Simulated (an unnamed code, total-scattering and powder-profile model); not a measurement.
## What does this PDF say?

The sample is crystalline Li3FeSI2F. Simulated PDF in the usual small-box form: Gaussian pair peaks weighted by bi bj/⟨b⟩² (atomic numbers for X-rays), the baseline −4πρ₀r, resolution damping and a Fourier cut at Qmax. Settings: X-ray weights (bi = Z), Uiso I 0.0095, Fe 0.0131, S 0.0128, F 0.0181, Li 0.0208 Å², Qmax 22 Å⁻¹, Qdamp 0.04 Å⁻¹, Qbroad 0.01 Å⁻¹, δ₂ 2.5 Å², r up to 12.0 Å.

r in Å, G in Å⁻²: 0.90 -0.6, 1.00 -0.6, 1.10 -0.7, 1.20 -0.8, 1.30 -0.8, 1.40 -0.9, 1.50 -1.0, 1.60 -1.0, 1.70 -1.0, 1.80 -1.1, 1.90 -1.1, 2.00 -1.2, 2.10 -1.3, 2.20 -1.4, 2.30 -1.4, 2.40 -1.1, 2.50 -0.5, 2.60 0.1, 2.70 0.2, 2.80 -0.4, 2.90 -0.9, 3.00 -0.6, 3.10 -0.3, 3.20 -0.7, 3.30 -1.3, 3.40 -1.4, 3.50 0.3, 3.60 3.7, 3.70 5.6, 3.80 4.0, 3.90 1.6, 4.00 0.8, 4.10 0.4, 4.20 -0.7, 4.30 -1.9, 4.40 -2.3, 4.50 -2.1, 4.60 -1.4, 4.70 -0.1, 4.80 0.9, 4.90 0.7, 5.00 0.1, 5.10 0.7, 5.20 1.7, 5.30 1.3, 5.40 -0.4, 5.50 -1.7, 5.60 -2.3, 5.70 -2.1, 5.80 -1.4, 5.90 -0.5, 6.00 0.2, 6.10 0.4, 6.20 0.1, 6.30 0.1, 6.40 1.2, 6.50 3.0, 6.60 3.3, 6.70 1.1, 6.80 -1.5, 6.90 -3.0, 7.00 -3.1, 7.10 -2.1, 7.20 -0.2, 7.30 1.5, 7.40 1.9, 7.50 1.0, 7.60 -0.6, 7.70 -2.0, 7.80 -2.3, 7.90 -1.2, 8.00 0.8, 8.10 3.2, 8.20 4.6, 8.30 3.6, 8.40 1.0, 8.50 -1.2, 8.60 -1.8, 8.70 -1.1, 8.80 -0.1, 8.90 -0.1, 9.00 -0.7, 9.10 -0.7, 9.20 -0.4, 9.30 -0.5, 9.40 -1.3, 9.50 -1.8, 9.60 -1.2, 9.70 0.4, 9.80 2.2, 9.90 2.7, 10.00 1.2, 10.10 -0.6, 10.20 -0.4, 10.30 1.4, 10.40 1.9, 10.50 0.1, 10.60 -2.0, 10.70 -2.7, 10.80 -2.4, 10.90 -1.7, 11.00 -0.7, 11.10 -0.2, 11.20 -0.5, 11.30 -1.3, 11.40 -1.6, 11.50 -0.6, 11.60 1.3, 11.70 2.5, 11.80 2.2

Q: Which pairs make the first peaks, at what distances and how many?

| maximum (Å) | G (Å⁻²) | heaviest pairs near it |
| --- | --- | --- |
| 2.66 | 0.2 | Fe–S 2.609 Å, 4 per Fe on average; I–Li 2.717 to 2.748 Å, 5 per I on average |
| 3.10 | -0.3 | I–Fe 3.122 Å, 1 per I on average |
| 3.70 | 5.6 | I–I 3.690 Å, 4 per I on average; I–F 3.767 Å, 4 per I on average |

Further pairs under 3.3 Å, not among the heaviest above: F–Li 1.855 Å, 2 per F; F–Li 2.609 Å, 4 per F; Li–Li 3.201 Å, 5.3 per Li.

Below the shortest distance G follows −4πρ₀r with ρ₀ = 0.0503 Å⁻³, a slope of -0.632 Å⁻³. The cut at Qmax adds ripples of period 2π/Qmax = 0.29 Å.

The structure:

Space group P4/mmm (no. 123), a = 3.6897 Å, c = 11.6778 Å.

| site | atom | x | y | z |
| --- | --- | --- | --- | --- |
| 2g | I | 0 | 0 | 0.7327 |
| 1a | Fe | 0 | 0 | 0 |
| 1c | S | 1/2 | 1/2 | 0 |
| 1d | F | 1/2 | 1/2 | 1/2 |
| 2h | Li | 1/2 | 1/2 | 0.6589 |
| 1b | Li | 0 | 0 | 1/2 |

A made-up structure: cell and coordinates come from a PBE relaxation of a made-up starting structure.

The run (unnamed code, cell relaxation, PBE, spin-polarised, Li3FeSI2F, 8 atoms, k-mesh 7×7×3, cutoff 420 eV) took 69 s on 4 threads of Arm Neoverse V1, shared host.

[A formula made up here can match a known compound.]
